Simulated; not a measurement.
# Na on Ta(110): change of the work function, part 4 of 6

Wanted: Δφ(θ) for Na/Ta(110), starting from the longbridge site.

Plane-wave DFT, PBE, built-in PAW (the session's first sound run).

So far, work function, upper face (eV): step 2 (the clean slab) 4.76; step 3 (37 atoms, coverage 0.111 ML, cell 3x3) 3.13; step 4 (17 atoms, coverage 0.25 ML, cell 2x2) 1.99; step 5 (18 atoms, coverage 0.5 ML, cell 2x2) 2.18.

**7. The slab at 0.25 ML, atoms frozen**

This step: plane-wave DFT, PBE, built-in PAW.

System of this step: Na/Ta(110). The cell holds 17 atoms: 16 Ta and 1 Na. Cell: a = 5.733 Å, b = 5.733 Å, c = 28.051 Å, α = 90.0°, β = 90.0°, γ = 70.5°. Vacuum lies along c.

To see where the charge goes, the covered slab, the bare substrate and the adsorbate layer are each run at the same frozen positions and on the same grid.

Contents of input.yaml:

```yaml
crystal:
  lattice:
    - [4.6810468914, -3.31, 0.0]
    - [4.6810468914, 3.31, 0.0]
    - [0.0, 0.0, 28.0506511798]
  atoms:
    - { symbol: Ta, position: [0.0, 0.0, 0.3208481665] }
    - { symbol: Ta, position: [0.25, 0.25, 0.4042873506] }
    - { symbol: Ta, position: [0.0, 0.0, 0.4879315437] }
    - { symbol: Ta, position: [0.2487579354, 0.2487579354, 0.5697958752] }
    - { symbol: Ta, position: [0.0, 0.5, 0.3208481665] }
    - { symbol: Ta, position: [0.25, 0.75, 0.4042873506] }
    - { symbol: Ta, position: [0.0, 0.5, 0.4880581278] }
    - { symbol: Ta, position: [0.2534288657, 0.7465711343, 0.5683945457] }
    - { symbol: Ta, position: [0.5, 0.0, 0.3208481665] }
    - { symbol: Ta, position: [0.75, 0.25, 0.4042873506] }
    - { symbol: Ta, position: [0.5, 0.0, 0.4880581278] }
    - { symbol: Ta, position: [0.7465711343, 0.2534288657, 0.5683945457] }
    - { symbol: Ta, position: [0.5, 0.5, 0.3208481665] }
    - { symbol: Ta, position: [0.75, 0.75, 0.4042873506] }
    - { symbol: Ta, position: [0.5, 0.5, 0.487018007] }
    - { symbol: Ta, position: [0.7512420646, 0.7512420646, 0.5697958752] }
    - { symbol: Na, position: [0.0, 0.0, 0.6668594469] }
kpoints:
  mp_grid: { grid: [6, 6, 1] }
hamiltonian:
  xc: pbe
scf:
  occupations: { method: fermi_dirac, width: 0.1 }
  convergence: { dr2_threshold: 1.0e-08 }
efield:
  axis: 3
  dipole_correction: true
  ramp_position: 0.97
  ramp_width: 0.06
output:
  write_potential: true
  write_density: true
  volumetric_format: npy
```

On the command line:

```sh
> dft run input.yaml --threads 4 --pin off --max-ram 12288MiB --backend cpu --events-out ev --progress --plain --runs-dir out
```

Numbers of over 12 decimals in the logs are rounded to 6 here.

Output:

```text
[...]
Crystal: 17 atoms, lattice volume = 869.248 Å³
Basis set: ecut = 420 eV, 17049 PW (Γ)
Bands: 131, of which v1, the nominal top of the filled ones, is band 109 counted from 1 (108 counted from 0)
Symmetry: 4 space group operations
[...]
k-points: 13 of 36
[...]
SCF iter   1: F=—  HF=-160394.475589 eV  |F-HF|=—  |Δ(HF+E_count)|=         —  Δρ=4.46e-3  dr2=3.04e0  ethr=1.77e-3  p=0.631 e·Å  D=1.31e-1 V/Å  ΔV_dip=-3.69 eV  dr2_dipole=1.19e0  V_vac-E_F(+/−)=1.31/5.00 eV  ⟨swp⟩=11.4  Hψ=8810  notcnv=0
[...]
SCF iter  10: F=-160394.365994 eV  HF=-160394.365994 eV  |F-HF|=8.73e-11  |Δ(HF+E_count)|=   2.74e-9  Δρ=2.19e-7  dr2=1.13e-9  ethr=4.61e-12  p=0.477 e·Å  D=9.93e-2 V/Å  ΔV_dip=-2.79 eV  dr2_dipole=3.31e-12  V_vac-E_F(+/−)=2.00/4.78 eV  ⟨swp⟩=10.1  Hψ=4290  notcnv=0
SCF 1 converged in 10 iterations: F = -160394.365994 eV  dr2 = 1.13e-9
[...]
SCF converged after 10 iterations
Free energy (F): -160394.365994 eV
[...]
Internal energy: -160393.621248 eV  (E = F + TS)
E sigma→0 (E₀):  -160393.993621 eV
Entropy (-TS):   -0.744746 eV (-43.809 meV/atom)
Fermi energy:    4.269377 eV
Dipole field:    D = 0.099325 V/Å  (p = 0.477133 e·Å, saw-weighted, corrected)
Work function:   Φ+ = 1.9958 eV   Φ− = 4.7819 eV
[...]
--- Band table (eV; the first three rows and the last of 13) ---
  k-point 0: bands = [... 105 lower, 4.4138, 4.5434, 4.6677, 4.7899, 5.0877, 5.3135, 5.3364, 5.4039, ... 18 higher]
  k-point 1: bands = [... 105 lower, 4.2110, 4.3452, 4.5955, 4.7635, 4.7984, 4.9325, 5.0028, 5.0554, ... 18 higher]
  k-point 2: bands = [... 105 lower, 3.9986, 4.0811, 4.0938, 4.1096, 4.2139, 4.2687, 4.3422, 4.4187, ... 18 higher]
  k-point 12: bands = [... 105 lower, 4.2520, 4.3774, 4.4020, 4.4207, 4.4267, 4.4286, 4.5113, 4.6564, ... 18 higher]
```

It took 68 s on 4 threads of Arm Neoverse V1, shared host; peak memory 3 GiB.

This step gave:

```
energy at zero smearing        : -160393.9936 eV
work function, upper face      : 1.996 eV
work function, lower face      : 4.782 eV
dipole along the normal        : 0.4771 e·Å
step between the vacuum levels : -2.786 eV
```

The work function of the upper face is 2.00 eV.

**8. The substrate of the 0.25 ML cell alone**

System of this step: Na/Ta(110), substrate alone, atoms held. The cell holds 16 atoms: 16 Ta. Cell: a = 5.733 Å, b = 5.733 Å, c = 28.051 Å, α = 90.0°, β = 90.0°, γ = 70.5°. Vacuum lies along c.

The second part, atoms unmoved.

Changes to input.yaml since step 7:

```diff
@@ -22,3 +22,2 @@
     - { symbol: Ta, position: [0.7512420646, 0.7512420646, 0.5697958752] }
-    - { symbol: Na, position: [0.0, 0.0, 0.6668594469] }
 kpoints:
```

Output:

```text
[...]
Crystal: 16 atoms, lattice volume = 869.248 Å³
Basis set: ecut = 420 eV, 17049 PW (Γ)
Bands: 125, of which v1, the nominal top of the filled ones, is band 104 counted from 1 (103 counted from 0)
Symmetry: 4 space group operations
[...]
k-points: 13 of 36
[...]
SCF iter   1: F=—  HF=-158907.284646 eV  |F-HF|=—  |Δ(HF+E_count)|=         —  Δρ=5.48e-3  dr2=5.35e0  ethr=1.77e-3  p=0.007 e·Å  D=1.52e-3 V/Å  ΔV_dip=-0.04 eV  dr2_dipole=2.58e-2  V_vac-E_F(+/−)=4.96/5.00 eV  ⟨swp⟩=11.2  Hψ=8381  notcnv=0
[...]
SCF iter   9: F=-158907.115531 eV  HF=-158907.115531 eV  |F-HF|=5.82e-10  |Δ(HF+E_count)|=   3.24e-8  Δρ=5.33e-7  dr2=5.53e-9  ethr=4.81e-12  p=0.006 e·Å  D=1.17e-3 V/Å  ΔV_dip=-0.03 eV  dr2_dipole=2.03e-10  V_vac-E_F(+/−)=4.78/4.81 eV  ⟨swp⟩=10.8  Hψ=4892  notcnv=0
SCF 1 converged in 9 iterations: F = -158907.115531 eV  dr2 = 5.53e-9
[...]
SCF converged after 9 iterations
Free energy (F): -158907.115531 eV
[...]
Internal energy: -158906.351894 eV  (E = F + TS)
E sigma→0 (E₀):  -158906.733712 eV
Entropy (-TS):   -0.763636 eV (-47.727 meV/atom)
Fermi energy:    3.145614 eV
Dipole field:    D = 0.001157 V/Å  (p = 0.005560 e·Å, saw-weighted, corrected)
Work function:   Φ+ = 4.7821 eV   Φ− = 4.8146 eV
[...]
--- Band table (eV; the first three rows and the last of 13) ---
  k-point 0: bands = [... 100 lower, 3.0343, 3.3075, 3.4838, 3.5418, 3.6835, 4.1984, 4.3160, 4.3774, ... 17 higher]
  k-point 1: bands = [... 100 lower, 3.0665, 3.1078, 3.2677, 3.4792, 3.7654, 3.7758, 3.8804, 3.9844, ... 17 higher]
  k-point 2: bands = [... 100 lower, 2.8286, 2.9395, 2.9824, 3.0037, 3.0476, 3.0995, 3.1686, 3.2647, ... 17 higher]
  k-point 12: bands = [... 100 lower, 3.2421, 3.2436, 3.2994, 3.3034, 3.3155, 3.3179, 3.3328, 3.4139, ... 17 higher]
```

The job ended after 61 s (4 threads; peak memory 2.9 GiB).

Numbers from this step:

```
energy at zero smearing        : -158906.7337 eV
work function, upper face      : 4.782 eV
work function, lower face      : 4.815 eV
dipole along the normal        : 0.005560 e·Å
step between the vacuum levels : -0.03247 eV
```

The work function of the upper face is 4.78 eV.

**9. The adsorbate layer of the 0.25 ML cell alone**

System of this step: Na/Ta(110), adsorbate layer alone, atoms held. The cell holds 1 atom: 1 Na. Cell: a = 5.733 Å, b = 5.733 Å, c = 28.051 Å, α = 90.0°, β = 90.0°, γ = 70.5°. Vacuum lies along c.

The third part; a free layer of atoms may carry a moment, so spin is on.

input.yaml, the sections that differ from step 8:

```yaml
crystal:
  lattice:
    - [4.6810468914, -3.31, 0.0]
    - [4.6810468914, 3.31, 0.0]
    - [0.0, 0.0, 28.0506511798]
  atoms:
    - { symbol: Na, position: [0.0, 0.0, 0.6668594469], spin: 1.0 }
magnetization:
  spin_polarized: true
# kpoints, hamiltonian, scf, efield, output: as in step 8
```

Output:

```text
[...]
Crystal: 1 atoms, lattice volume = 869.248 Å³
Basis set: ecut = 420 eV, 17049 PW (Γ)
Bands: 9, of which v1, the nominal top of the filled ones, is band 5 counted from 1 (4 counted from 0)
Symmetry: 4 space group operations
k-points: 13 of 36
[...]
Starting moments: Σ|m| = 1 μB on 1 of 1 site
[...]
SCF iter   7: F=—  HF=-1485.494097 eV  |F-HF|=—  |Δ(HF+E_count)|=   6.37e-3  Δρ=1.92e-3 (↑1.90e-3 ↓1.92e-3)  dr2=2.20e-6  dr2_m=2.91e-2  M=0.047 μB ∫|m|=0.049 μB  β_m=0.41  ethr=5.68e-8  p=0.000 e·Å  D=1.71e-6 V/Å  ΔV_dip=-0.00 eV  dr2_dipole=8.89e-13  V_vac-E_F(+/−)=2.86/2.86 eV  ⟨swp⟩=2.5  Hψ=385  notcnv=0
[...]
spin-set hold released at iteration 7 (site moments contracting): the magnetisation degrees of freedom join the quasi-Newton model from the next iteration; the mixer history was flushed
SCF iter   8: F=—  HF=-1485.497657 eV  |F-HF|=—  |Δ(HF+E_count)|=   3.56e-3  Δρ=1.17e-3 (↑1.16e-3 ↓1.17e-3)  dr2=5.92e-7  dr2_m=1.08e-2  M=0.039 μB ∫|m|=0.040 μB  β_m=0.76  ethr=2.45e-8  p=0.000 e·Å  D=1.53e-6 V/Å  ΔV_dip=-0.00 eV  dr2_dipole=5.01e-13  V_vac-E_F(+/−)=2.86/2.86 eV  ⟨swp⟩=3.3  Hψ=461  notcnv=0  κ⁻¹=1.0e0(r=1)
density mixer auto → broyden: no gap read (density of states about μ 0.96 of a free-electron gas's, 30 screened modes)
SCF iter   9: F=—  HF=-1485.500310 eV  |F-HF|=—  |Δ(HF+E_count)|=   2.65e-3  Δρ=2.56e-5 (↑2.56e-5 ↓2.27e-5)  dr2=1.97e-7  dr2_m=4.61e-6  M=0.017 μB ∫|m|=0.018 μB  β_m=0.73  ethr=6.58e-9  p=0.000 e·Å  D=1.18e-6 V/Å  ΔV_dip=-0.00 eV  dr2_dipole=1.83e-14  V_vac-E_F(+/−)=2.86/2.86 eV  ⟨swp⟩=3.1  Hψ=533  notcnv=0  κ⁻¹=6.7e-5(r=2)
[...]
SCF iter  16: F=-1485.501032 eV  HF=-1485.501032 eV  |F-HF|=3.18e-9  |Δ(HF+E_count)|=   6.57e-9  Δρ=1.81e-8 (↑1.38e-8 ↓1.81e-8)  dr2=2.89e-13  dr2_m=2.01e-12  M=-0.000 μB ∫|m|=0.000 μB  ethr=1.00e-12  p=0.000 e·Å  D=1.16e-6 V/Å  ΔV_dip=-0.00 eV  dr2_dipole=7.05e-18  V_vac-E_F(+/−)=2.86/2.86 eV  ⟨swp⟩=2.1  Hψ=485  notcnv=0
SCF 1 converged in 16 iterations: F = -1485.501032 eV  dr2 = 2.89e-13
[...]
WARN: the starting moments were not kept: the SCF closed with an absolute magnetisation of 5.6e-6 μB, where they sum to 1 μB in size (1 site). That is at most 0.1 of that sum. Measured as dr2_m measures the in/out step, that magnetisation stands 1.3e-11 eV from none, at or under the dr2_threshold of 1.0e-8 eV: it is no larger than a step whose dr2_m would equal this threshold. The system may hold no moment; this SCF  [...]
[...]
this state was not tested for a lower state beside it, because the mixer in use, unlike msr1, does not test its closes by its own steps (another_mixer; see scf.mixing.algorithm and scf.lower_state_search)
SCF converged after 16 iterations
Magnetization: -0.0000 μB (4.5000 up, 4.5000 down)
Absolute magnetization: 0.0000 μB (∫|ρ↑−ρ↓|, with the PAW one-centre terms)
[...]
Per-site moments (μB) at R_I (Å): [(-2.6263625067552236e-6, 2.364899)]
Free energy (F): -1485.501032 eV
[...]
Internal energy: -1485.448514 eV  (E = F + TS)
E sigma→0 (E₀):  -1485.474773 eV
Entropy (-TS):   -0.052518 eV (-52.518 meV/atom)
Fermi energy:    -2.608778 eV
Dipole field:    D = 0.000001 V/Å  (p = 0.000006 e·Å, saw-weighted, corrected)
Work function:   Φ+ = 2.8638 eV   Φ− = 2.8638 eV
[...]
--- Band table (eV; the first three rows and the last of 26) ---
[...]
```

The job ended after 11 s (4 threads; peak memory 0.98 GiB).

Numbers from this step:

| Quantity | Value |
| --- | --- |
| energy at zero smearing | -1485.4748 eV |
| work function, upper face | 2.864 eV |
| dipole along the normal | 5.59e-6 e·Å |

At this spacing and smearing the free layer keeps no moment.

**10. Where the charge went at 0.25 ML**

This step: plane-wave DFT, PBE, built-in PAW; density difference on adsorption.

The densities of the parts are taken from that of the whole and averaged over planes; the first moment of what is left gives the step in the potential.

Numbers from this step:

```
largest charge moved                 : 0.007519 e/Å²
potential step from the moved charge : -2.754 eV
```

The electron density difference oscillates, so the rows of the table below give means over windows of 1 Å about each position, cut where the curve ends. Its maxima inside the range that stand out by 2 % of the span (Å: e/Å³): 8.5: 3.7e-4, 10.5: 1.8e-4, 12.3: 2.3e-4, 13.9: 4.4e-4, 15.9: 0.00122, 17.5: 0.00928. Its minima: 9.5: -2.3e-4, 11.2: -2.1e-4, 13.1: -7.5e-5, 15.2: -0.00145, 16.5: -0.00375, 19.7: -0.00399.

Planar mean, whole system less its parts. The electron density difference by z; means over each step:

```csv
z (Å),electron density difference (e/Å³)
4,-4.7e-7
5,-3.7e-6
6,-2.5e-5
7,-9.8e-5
8,1.0e-4
9,2.6e-5
10,-9.3e-6
11,-5.0e-5
12,9.5e-5
13,3.5e-5
14,9.9e-5
15,-0.00113
16,-7.9e-4
17,0.00415
18,0.00507
19,-0.00204
20,-0.00352
21,-0.00149
22,-3.5e-4
23,-6.8e-5
24,-1.2e-5
25,-1.8e-6
26,-2.6e-7
```

Planar mean, whole system less its parts. Table of electrons moved below z by z:

z (Å), electrons moved below z (e/Å²) and a bar from the least value:
```
        4    0.00000 ####
        5    0.00000 ####
        6   -0.00001 ####
        7   -0.00007 ####
        8   -0.00015 ####
        9    0.00005 #####
       10   -0.00006 ####
       11    0.00002 #####
       12   -0.00005 ####
       13    0.00007 #####
       14    0.00026 #####
       15   -0.00042 ###
       16   -0.00069 ##
       17   -0.00117 
       18    0.00661 #############################
       19    0.00676 ##############################
       20    0.00323 #################
       21    0.00085 ########
       22    0.00017 #####
       23    0.00003 #####
       24    0.00000 ####
       25    0.00000 ####
```

(Continued in part 5 of 6.)

[Logs are printed without paths, hosts, clocks, repeated set-up lines and the standing remarks that a program may print on its own settings, such as how far it seeks lower states.]

[Hosts, paths, dates, database ids (printed as entryN), source tags and the programs' standing remarks are cut or masked in the printed files.]

[Maps of the electrostatic potential energy from the program leave out the sawtooth potential of an applied field or a dipole correction, so their vacuum need not be flat; planar profiles and work functions include it.]
